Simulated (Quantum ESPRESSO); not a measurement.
# germanene, 1 layer: cutoff convergence, part 2 of 3

Which setting serves for germanene, 1 layer? The runs below step through one kind of setting.

Quantum ESPRESSO 7.5; plane-wave DFT, PBE, GBRV ultrasoft pseudopotentials.

So far. Step 4 (Self-consistent run: ecutwfc 40 Ry, ecutrho 200 Ry): Counted from each run's own zero (the Fermi level), the vacuum level differs from the first run's by +1 meV.

### Step 5. Self-consistent run: ecutwfc 34 Ry, ecutrho 170 Ry

Contents of c3.in:

```
&control
  prefix = 'c3'
  outdir = './out'
  pseudo_dir = './pseudo'
  calculation = 'scf'
  tprnfor = .true.
/
&system
  ibrav = 0
  nat = 2
  ntyp = 1
  ecutwfc = 34
  ecutrho = 170
  occupations = 'smearing'
  smearing = 'fd'
  degauss = 0.004
  assume_isolated = 'esm'
  esm_bc = 'bc1'
/
&electrons
  conv_thr = 1e-07
  mixing_beta = 0.4
  electron_maxstep = 120
  mixing_mode = 'local-TF'
/
ATOMIC_SPECIES
  Ge  72.6300  ge_pbe_v1.4.uspp.F.UPF
CELL_PARAMETERS angstrom
  4.06000000000000 0.00000000000000 0.00000000000000
  -2.03000000000000 3.51606313936482 0.00000000000000
  0.00000000000000 0.00000000000000 17.69000000000000
ATOMIC_POSITIONS crystal
  Ge  0.666666666667 0.333333333333 -0.019502543810
  Ge  0.333333333333 0.666666666667 0.019502543810
K_POINTS automatic
  6 6 1 0 0 0
```

Started as:

```bash
OMP_NUM_THREADS=1 mpirun -n 4 pw.x -nk 2 -in c3.in > c3.out
```

Log:

```text
[banner, memory and clock lines left out]
Program PWSCF v.7.5 starts
[...]
Message from routine setup:
[...]
number of electrons       =        28.00
     number of Kohn-Sham states=           18
     kinetic-energy cutoff     =      34.0000  Ry
     charge density cutoff     =     170.0000  Ry
[...]
number of k points=     7  Fermi-Dirac smearing, width (Ry)=  0.0040
[...]
Dense  grid:    63763 G-vectors     FFT dimensions: (  32,  32, 144)
[...]
negative rho (up, down):  1.205E-04 0.000E+00
     Starting wfcs are   18 randomized atomic wfcs
[...]
negative rho (up, down):  1.674E-08 0.000E+00
[...]
estimated scf accuracy    <       0.03736621 Ry
[...]
estimated scf accuracy    <       0.02298444 Ry
[...]
estimated scf accuracy    <       0.00378586 Ry
[...]
estimated scf accuracy    <       0.00099315 Ry
[...]
negative rho (up, down):  1.015E-05 0.000E+00
[...]
estimated scf accuracy    <       0.00062214 Ry
[...]
negative rho (up, down):  1.904E-03 0.000E+00
[...]
estimated scf accuracy    <       0.00025881 Ry
[...]
negative rho (up, down):  3.004E-03 0.000E+00
[...]
estimated scf accuracy    <       0.00010526 Ry
[...]
negative rho (up, down):  1.316E-03 0.000E+00
[...]
estimated scf accuracy    <       0.00001758 Ry
[...]
negative rho (up, down):  2.929E-04 0.000E+00
[...]
estimated scf accuracy    <       0.00000495 Ry
[...]
negative rho (up, down):  3.113E-04 0.000E+00
[...]
estimated scf accuracy    <       0.00000093 Ry
[...]
negative rho (up, down):  3.186E-04 0.000E+00
[...]
the Fermi energy is    -4.4636 ev
!    total energy              =    -427.22470757 Ry
     estimated scf accuracy    <       0.00000010 Ry
     smearing contrib. (-TS)   =      -0.00061779 Ry
     internal energy E=F+TS    =    -427.22408978 Ry
[...]
one-electron contribution =     -26.74024717 Ry
     hartree contribution      =      26.36874356 Ry
     xc contribution           =    -116.43536333 Ry
     ewald contribution        =    -310.41722284 Ry
     convergence has been achieved in  11 iterations
     negative rho (up, down):  3.186E-04 0.000E+00
[...]
Total force =     0.003195     Total SCF correction =     0.000590
[...]
```

Elapsed: 10 s, on 4 MPI ranks of Arm Neoverse V1, shared host; peak memory 0.42 GiB; 41 s of CPU time.

Numbers from this step:

| Quantity | Value |
| --- | --- |
| free energy | -5812.6883 eV |
| energy at zero smearing | -5812.6841 eV |
| Fermi energy | -4.464 eV |
| valence top, on the run's zero | -4.464 eV |
| conduction bottom, on the run's zero | -4.464 eV |
| gap by band count | 3.39e-7 eV |
| vacuum line at the lower end of the cell, over the Fermi level | 4.464 eV |
| vacuum line at the upper end of the cell, over the Fermi level | 4.464 eV |

The program's own clock; routines nest. Time by routine:

| routine | wall time (s) | calls |
| --- | --- | --- |
| PWSCF | 9.85 | 1 |
| electrons | 9.3 | 1 |
| c_bands | 5.34 | 12 |
| cegterg | 4.82 | 48 |
| h_psi | 3.77 | 492 |
| fftw | 3.55 | 6702 |
| vloc_psi | 3.39 | 492 |
| mix_rho | 1.66 | 12 |
| sum_band | 1.33 | 12 |
| ffts | 0.98 | 1254 |
| newd | 0.69 | 12 |
| init_run | 0.33 | 1 |
| v_of_rho | 0.33 | 12 |
| calbec | 0.24 | 556 |

By band count these two levels touch or overlap: there is no gap, and they are no band edges.

Counted from each run's own zero (the Fermi level), the vacuum level differs from the first run's by +2 meV.

### Step 6. SCF with pw.x: ecutwfc 28 Ry, ecutrho 140 Ry

c4.in, as its differences from the input of step 5:

```diff
@@ -1,3 +1,3 @@
 &control
-  prefix = 'c3'
+  prefix = 'c4'
   outdir = './out'
@@ -11,4 +11,4 @@
   ntyp = 1
-  ecutwfc = 34
-  ecutrho = 170
+  ecutwfc = 28
+  ecutrho = 140
   occupations = 'smearing'
```

Started as:

```bash
OMP_NUM_THREADS=1 mpirun -n 4 pw.x -nk 2 -in c4.in > c4.out
```

Log:

```text
[banner, memory and clock lines left out]
Program PWSCF v.7.5 starts
[...]
Message from routine setup:
[...]
number of electrons       =        28.00
     number of Kohn-Sham states=           18
     kinetic-energy cutoff     =      28.0000  Ry
     charge density cutoff     =     140.0000  Ry
[...]
number of k points=     7  Fermi-Dirac smearing, width (Ry)=  0.0040
[...]
Dense  grid:    47699 G-vectors     FFT dimensions: (  30,  30, 125)
[...]
negative rho (up, down):  2.168E-03 0.000E+00
     Starting wfcs are   18 randomized atomic wfcs
[...]
negative rho (up, down):  7.900E-04 0.000E+00
[...]
estimated scf accuracy    <       0.03952372 Ry
[...]
negative rho (up, down):  8.323E-05 0.000E+00
[...]
estimated scf accuracy    <       0.02358592 Ry
[...]
negative rho (up, down):  1.084E-05 0.000E+00
[...]
estimated scf accuracy    <       0.00394012 Ry
[...]
negative rho (up, down):  1.165E-06 0.000E+00
[...]
estimated scf accuracy    <       0.00104734 Ry
[...]
negative rho (up, down):  1.224E-04 0.000E+00
[...]
estimated scf accuracy    <       0.00065359 Ry
[...]
negative rho (up, down):  3.193E-03 0.000E+00
[...]
estimated scf accuracy    <       0.00036954 Ry
[...]
negative rho (up, down):  2.676E-03 0.000E+00
[...]
estimated scf accuracy    <       0.00012861 Ry
[...]
negative rho (up, down):  1.848E-03 0.000E+00
[...]
estimated scf accuracy    <       0.00003605 Ry
[...]
negative rho (up, down):  1.402E-03 0.000E+00
[...]
estimated scf accuracy    <       0.00001368 Ry
[...]
negative rho (up, down):  1.209E-03 0.000E+00
[...]
estimated scf accuracy    <       0.00000153 Ry
[...]
negative rho (up, down):  1.216E-03 0.000E+00
[...]
estimated scf accuracy    <       0.00000050 Ry
[...]
negative rho (up, down):  1.208E-03 0.000E+00
[...]
the Fermi energy is    -4.4725 ev
!    total energy              =    -427.14965127 Ry
     estimated scf accuracy    <       0.00000008 Ry
     smearing contrib. (-TS)   =      -0.00061788 Ry
     internal energy E=F+TS    =    -427.14903339 Ry
[...]
one-electron contribution =     -26.39077395 Ry
     hartree contribution      =      26.00561068 Ry
     xc contribution           =    -116.34664728 Ry
     ewald contribution        =    -310.41722283 Ry
     convergence has been achieved in  12 iterations
     negative rho (up, down):  1.208E-03 0.000E+00
[...]
Total force =     0.003563     Total SCF correction =     0.001197
[...]
```

Wall time 6.9 s (4 MPI ranks); peak memory 0.35 GiB; 27 s of CPU time.

Read from the output:

| Quantity | Value |
| --- | --- |
| free energy | -5811.6671 eV |
| energy at zero smearing | -5811.6629 eV |
| Fermi energy | -4.473 eV |
| valence top, on the run's zero | -4.472 eV |
| conduction bottom, on the run's zero | -4.472 eV |
| gap by band count | 8.92e-8 eV |
| vacuum line at the lower end of the cell, over the Fermi level | 4.472 eV |
| vacuum line at the upper end of the cell, over the Fermi level | 4.472 eV |

The program's own clock; routines nest. Time by routine:

```csv
routine,wall time (s),calls
PWSCF,6.35,1
electrons,5.93,1
c_bands,3.36,13
cegterg,3.04,52
h_psi,2.23,450
fftw,2.03,6886
vloc_psi,1.95,450
mix_rho,1.15,13
sum_band,0.81,13
ffts,0.61,1379
newd,0.37,13
v_of_rho,0.29,13
init_run,0.24,1
calbec,0.18,518
```

By band count these two levels touch or overlap: there is no gap, and they are no band edges.

Counted from each run's own zero (the Fermi level), the vacuum level differs from the first run's by +10 meV.

### Step 7. SCF with pw.x: ecutwfc 22 Ry, ecutrho 110 Ry

c5.in, as its differences from the input of step 6:

```diff
@@ -1,3 +1,3 @@
 &control
-  prefix = 'c4'
+  prefix = 'c5'
   outdir = './out'
@@ -11,4 +11,4 @@
   ntyp = 1
-  ecutwfc = 28
-  ecutrho = 140
+  ecutwfc = 22
+  ecutrho = 110
   occupations = 'smearing'
```

Started as:

```bash
OMP_NUM_THREADS=1 mpirun -n 4 pw.x -nk 2 -in c5.in > c5.out
```

Log:

```text
[banner, memory and clock lines left out]
Program PWSCF v.7.5 starts
[...]
Message from routine setup:
[...]
number of electrons       =        28.00
     number of Kohn-Sham states=           18
     kinetic-energy cutoff     =      22.0000  Ry
     charge density cutoff     =     110.0000  Ry
[...]
number of k points=     7  Fermi-Dirac smearing, width (Ry)=  0.0040
[...]
Dense  grid:    33165 G-vectors     FFT dimensions: (  25,  25, 120)
[...]
negative rho (up, down):  8.110E-03 0.000E+00
     Starting wfcs are   18 randomized atomic wfcs
[...]
negative rho (up, down):  7.761E-03 0.000E+00
[...]
estimated scf accuracy    <       0.09435744 Ry
[...]
negative rho (up, down):  6.023E-03 0.000E+00
[...]
estimated scf accuracy    <       0.04258307 Ry
[...]
negative rho (up, down):  4.889E-03 0.000E+00
[...]
estimated scf accuracy    <       0.00311976 Ry
[...]
negative rho (up, down):  4.340E-03 0.000E+00
[...]
estimated scf accuracy    <       0.00237052 Ry
[...]
negative rho (up, down):  3.871E-03 0.000E+00
[...]
estimated scf accuracy    <       0.00093419 Ry
[...]
negative rho (up, down):  4.734E-03 0.000E+00
[...]
estimated scf accuracy    <       0.00065239 Ry
[...]
negative rho (up, down):  8.900E-03 0.000E+00
[...]
estimated scf accuracy    <       0.00023159 Ry
[...]
negative rho (up, down):  9.891E-03 0.000E+00
[...]
estimated scf accuracy    <       0.00017570 Ry
[...]
negative rho (up, down):  1.029E-02 0.000E+00
[...]
estimated scf accuracy    <       0.00003073 Ry
[...]
negative rho (up, down):  1.021E-02 0.000E+00
[...]
estimated scf accuracy    <       0.00003994 Ry
[...]
negative rho (up, down):  1.022E-02 0.000E+00
[...]
estimated scf accuracy    <       0.00000893 Ry
[...]
negative rho (up, down):  1.023E-02 0.000E+00
[...]
estimated scf accuracy    <       0.00000078 Ry
[...]
negative rho (up, down):  1.021E-02 0.000E+00
[...]
estimated scf accuracy    <       0.00000018 Ry
[...]
negative rho (up, down):  1.022E-02 0.000E+00
[...]
the Fermi energy is    -4.6617 ev
!    total energy              =    -426.49825906 Ry
     estimated scf accuracy    <       0.00000003 Ry
     smearing contrib. (-TS)   =      -0.00062020 Ry
     internal energy E=F+TS    =    -426.49763886 Ry
[...]
one-electron contribution =     -23.82132788 Ry
     hartree contribution      =      23.62197970 Ry
     xc contribution           =    -115.88106784 Ry
     ewald contribution        =    -310.41722284 Ry
     convergence has been achieved in  14 iterations
     negative rho (up, down):  1.022E-02 0.000E+00
[...]
Total force =     0.003047     Total SCF correction =     0.000609
[...]
```

It took 6.5 s on 4 MPI ranks; peak memory 0.29 GiB.

Read from the output:

| Property | Result |
| --- | --- |
| free energy | -5802.8044 eV |
| energy at zero smearing | -5802.8002 eV |
| Fermi energy | -4.662 eV |
| valence top, on the run's zero | -4.662 eV |
| conduction bottom, on the run's zero | -4.662 eV |
| gap by band count | 2.00e-7 eV |
| vacuum line at the lower end of the cell, over the Fermi level | 4.662 eV |
| vacuum line at the upper end of the cell, over the Fermi level | 4.662 eV |

The program's own clock; routines nest. Time by routine:

```csv
routine,wall time (s),calls
PWSCF,5.88,1
electrons,5.47,1
c_bands,3.25,15
cegterg,2.93,60
h_psi,2.2,563
fftw,2.08,7960
vloc_psi,1.97,563
mix_rho,1.04,15
sum_band,0.71,15
ffts,0.59,1629
newd,0.3,15
init_run,0.26,1
v_of_rho,0.21,15
cdiaghg,0.18,555
```

By band count these two levels touch or overlap: there is no gap, and they are no band edges.

Counted from each run's own zero (the Fermi level), the vacuum level differs from the first run's by +200 meV.

### Step 8. Self-consistent run: ecutwfc 18 Ry, ecutrho 90 Ry

c6.in, as its differences from the input of step 7:

```diff
@@ -1,3 +1,3 @@
 &control
-  prefix = 'c5'
+  prefix = 'c6'
   outdir = './out'
@@ -11,4 +11,4 @@
   ntyp = 1
-  ecutwfc = 22
-  ecutrho = 110
+  ecutwfc = 18
+  ecutrho = 90
   occupations = 'smearing'
```

Started as:

```bash
OMP_NUM_THREADS=1 mpirun -n 4 pw.x -nk 2 -in c6.in > c6.out
```

Log:

```text
[banner, memory and clock lines left out]
Program PWSCF v.7.5 starts
[...]
Message from routine setup:
[...]
number of electrons       =        28.00
     number of Kohn-Sham states=           18
     kinetic-energy cutoff     =      18.0000  Ry
     charge density cutoff     =      90.0000  Ry
[...]
number of k points=     7  Fermi-Dirac smearing, width (Ry)=  0.0040
[...]
Dense  grid:    24635 G-vectors     FFT dimensions: (  24,  24, 108)
[...]
negative rho (up, down):  1.738E-03 0.000E+00
     Starting wfcs are   18 randomized atomic wfcs
[...]
negative rho (up, down):  1.746E-03 0.000E+00
[...]
estimated scf accuracy    <       0.50106159 Ry
[...]
negative rho (up, down):  5.856E-03 0.000E+00
[...]
estimated scf accuracy    <       0.19887508 Ry
[...]
negative rho (up, down):  5.175E-03 0.000E+00
[...]
estimated scf accuracy    <       0.00559918 Ry
[...]
negative rho (up, down):  3.725E-03 0.000E+00
[...]
estimated scf accuracy    <       0.00420472 Ry
[...]
negative rho (up, down):  2.051E-03 0.000E+00
[...]
estimated scf accuracy    <       0.00398829 Ry
[...]
negative rho (up, down):  1.259E-03 0.000E+00
[...]
estimated scf accuracy    <       0.00116435 Ry
[...]
negative rho (up, down):  1.237E-03 0.000E+00
[...]
estimated scf accuracy    <       0.00055544 Ry
[...]
negative rho (up, down):  1.365E-03 0.000E+00
[...]
estimated scf accuracy    <       0.00046178 Ry
[...]
negative rho (up, down):  8.356E-04 0.000E+00
[...]
estimated scf accuracy    <       0.00059692 Ry
[...]
negative rho (up, down):  7.766E-04 0.000E+00
[...]
estimated scf accuracy    <       0.00077953 Ry
[...]
negative rho (up, down):  8.757E-04 0.000E+00
[...]
estimated scf accuracy    <       0.00069563 Ry
[...]
negative rho (up, down):  8.348E-04 0.000E+00
[...]
estimated scf accuracy    <       0.00098714 Ry
[...]
negative rho (up, down):  8.629E-04 0.000E+00
[...]
estimated scf accuracy    <       0.00086206 Ry
[...]
negative rho (up, down):  8.442E-04 0.000E+00
[...]
estimated scf accuracy    <       0.00036677 Ry
[...]
negative rho (up, down):  9.242E-04 0.000E+00
[...]
estimated scf accuracy    <       0.00019339 Ry
[...]
negative rho (up, down):  8.790E-04 0.000E+00
[...]
estimated scf accuracy    <       0.00011933 Ry
[...]
negative rho (up, down):  7.711E-04 0.000E+00
[...]
estimated scf accuracy    <       0.00000375 Ry
[...]
negative rho (up, down):  7.491E-04 0.000E+00
[...]
estimated scf accuracy    <       0.00000187 Ry
[...]
negative rho (up, down):  7.260E-04 0.000E+00
[...]
estimated scf accuracy    <       0.00000079 Ry
[...]
negative rho (up, down):  7.508E-04 0.000E+00
[...]
estimated scf accuracy    <       0.00000013 Ry
[...]
negative rho (up, down):  7.477E-04 0.000E+00
[...]
estimated scf accuracy    <       0.00000013 Ry
[...]
negative rho (up, down):  7.457E-04 0.000E+00
[...]
the Fermi energy is    -5.3131 ev
!    total energy              =    -424.37698178 Ry
     estimated scf accuracy    <       0.00000002 Ry
     smearing contrib. (-TS)   =      -0.00069102 Ry
     internal energy E=F+TS    =    -424.37629076 Ry
[...]
one-electron contribution =     -16.45929213 Ry
     hartree contribution      =      17.33597257 Ry
     xc contribution           =    -114.83574836 Ry
     ewald contribution        =    -310.41722285 Ry
     convergence has been achieved in  22 iterations
     negative rho (up, down):  7.457E-04 0.000E+00
[...]
Total force =     0.031101     Total SCF correction =     0.000136
[...]
```

Elapsed: 6.9 s, on 4 MPI ranks; peak memory 0.26 GiB; 27 s of CPU time.

Numbers from this step:

* free energy: -5773.9430 eV
* energy at zero smearing: -5773.9383 eV
* Fermi energy: -5.313 eV
* valence top, on the run's zero: -5.307 eV
* conduction bottom, on the run's zero: -5.307 eV
* gap by band count: 5.02e-8 eV
* slope of the potential below: -0.003484 eV/Å
* vacuum line at the lower end of the cell, over the Fermi level: 5.312 eV
* slope of the potential above: 0.003484 eV/Å
* vacuum line at the upper end of the cell, over the Fermi level: 5.312 eV

The program's own clock; routines nest. Time by routine:

| routine | wall time (s) | calls |
| --- | --- | --- |
| PWSCF | 6.37 | 1 |
| electrons | 6.04 | 1 |
| c_bands | 3.38 | 22 |
| cegterg | 3.06 | 88 |
| h_psi | 2.45 | 565 |
| fftw | 2.44 | 10126 |
| vloc_psi | 2.26 | 565 |
| mix_rho | 1.22 | 22 |
| sum_band | 0.85 | 22 |
| ffts | 0.73 | 2282 |
| newd | 0.33 | 23 |
| v_of_rho | 0.27 | 23 |
| init_run | 0.2 | 1 |
| cdiaghg | 0.18 | 561 |

By band count these two levels touch or overlap: there is no gap, and they are no band edges.

Counted from each run's own zero (the Fermi level), the vacuum level differs from the first run's by +850 meV.

### Step 9. Self-consistent run: ecutwfc 40 Ry, ecutrho 160 Ry

c7.in, as its differences from the input of step 8:

```diff
@@ -1,3 +1,3 @@
 &control
-  prefix = 'c6'
+  prefix = 'c7'
   outdir = './out'
@@ -11,4 +11,4 @@
   ntyp = 1
-  ecutwfc = 18
-  ecutrho = 90
+  ecutwfc = 40
+  ecutrho = 160
   occupations = 'smearing'
```

Started as:

```bash
OMP_NUM_THREADS=1 mpirun -n 4 pw.x -nk 2 -in c7.in > c7.out
```

Log:

```text
[banner, memory and clock lines left out]
Program PWSCF v.7.5 starts
[...]
Message from routine setup:
[...]
number of electrons       =        28.00
     number of Kohn-Sham states=           18
     kinetic-energy cutoff     =      40.0000  Ry
     charge density cutoff     =     160.0000  Ry
[...]
number of k points=     7  Fermi-Dirac smearing, width (Ry)=  0.0040
[...]
Dense  grid:    58383 G-vectors     FFT dimensions: (  32,  32, 135)
[...]
negative rho (up, down):  4.612E-04 0.000E+00
     Starting wfcs are   18 randomized atomic wfcs
[...]
negative rho (up, down):  8.490E-08 0.000E+00
[...]
estimated scf accuracy    <       0.03706007 Ry
[...]
negative rho (up, down):  1.471E-07 0.000E+00
[...]
estimated scf accuracy    <       0.02284388 Ry
[...]
estimated scf accuracy    <       0.00377503 Ry
[...]
estimated scf accuracy    <       0.00100708 Ry
[...]
negative rho (up, down):  1.030E-05 0.000E+00
[...]
estimated scf accuracy    <       0.00066922 Ry
[...]
negative rho (up, down):  1.432E-03 0.000E+00
[...]
estimated scf accuracy    <       0.00031276 Ry
[...]
negative rho (up, down):  3.117E-03 0.000E+00
[...]
estimated scf accuracy    <       0.00012706 Ry
[...]
negative rho (up, down):  1.174E-03 0.000E+00
[...]
estimated scf accuracy    <       0.00001470 Ry
[...]
negative rho (up, down):  4.263E-04 0.000E+00
[...]
estimated scf accuracy    <       0.00000702 Ry
[...]
negative rho (up, down):  3.537E-04 0.000E+00
[...]
estimated scf accuracy    <       0.00000166 Ry
[...]
negative rho (up, down):  3.756E-04 0.000E+00
[...]
the Fermi energy is    -4.4617 ev
!    total energy              =    -427.22803872 Ry
     estimated scf accuracy    <       0.00000010 Ry
     smearing contrib. (-TS)   =      -0.00061779 Ry
     internal energy E=F+TS    =    -427.22742092 Ry
[...]
one-electron contribution =     -26.76613799 Ry
     hartree contribution      =      26.39952792 Ry
     xc contribution           =    -116.44358801 Ry
     ewald contribution        =    -310.41722283 Ry
     convergence has been achieved in  11 iterations
     negative rho (up, down):  3.756E-04 0.000E+00
[...]
Total force =     0.003898     Total SCF correction =     0.001293
[...]
```

It took 9.5 s on 4 MPI ranks; peak memory 0.27 GiB.

Numbers from this step:

| Property | Result |
| --- | --- |
| free energy | -5812.7336 eV |
| energy at zero smearing | -5812.7294 eV |
| Fermi energy | -4.462 eV |
| valence top, on the run's zero | -4.462 eV |
| conduction bottom, on the run's zero | -4.462 eV |
| gap by band count | 2.15e-8 eV |
| vacuum line at the lower end of the cell, over the Fermi level | 4.462 eV |
| vacuum line at the upper end of the cell, over the Fermi level | 4.462 eV |

(Part 2 of 3 ends here.)

[Logs are printed without paths, hosts, clocks, repeated set-up lines and the standing remarks that a program may print on its own settings, such as how far it seeks lower states.]

[Hosts, paths, dates, database ids (printed as entryN), source tags and the programs' standing remarks are cut or masked in the printed files.]

[Maps of the electrostatic potential energy from the unnamed code leave out the sawtooth potential of an applied field or a dipole correction, so their vacuum need not be flat; planar profiles and work functions include it.]
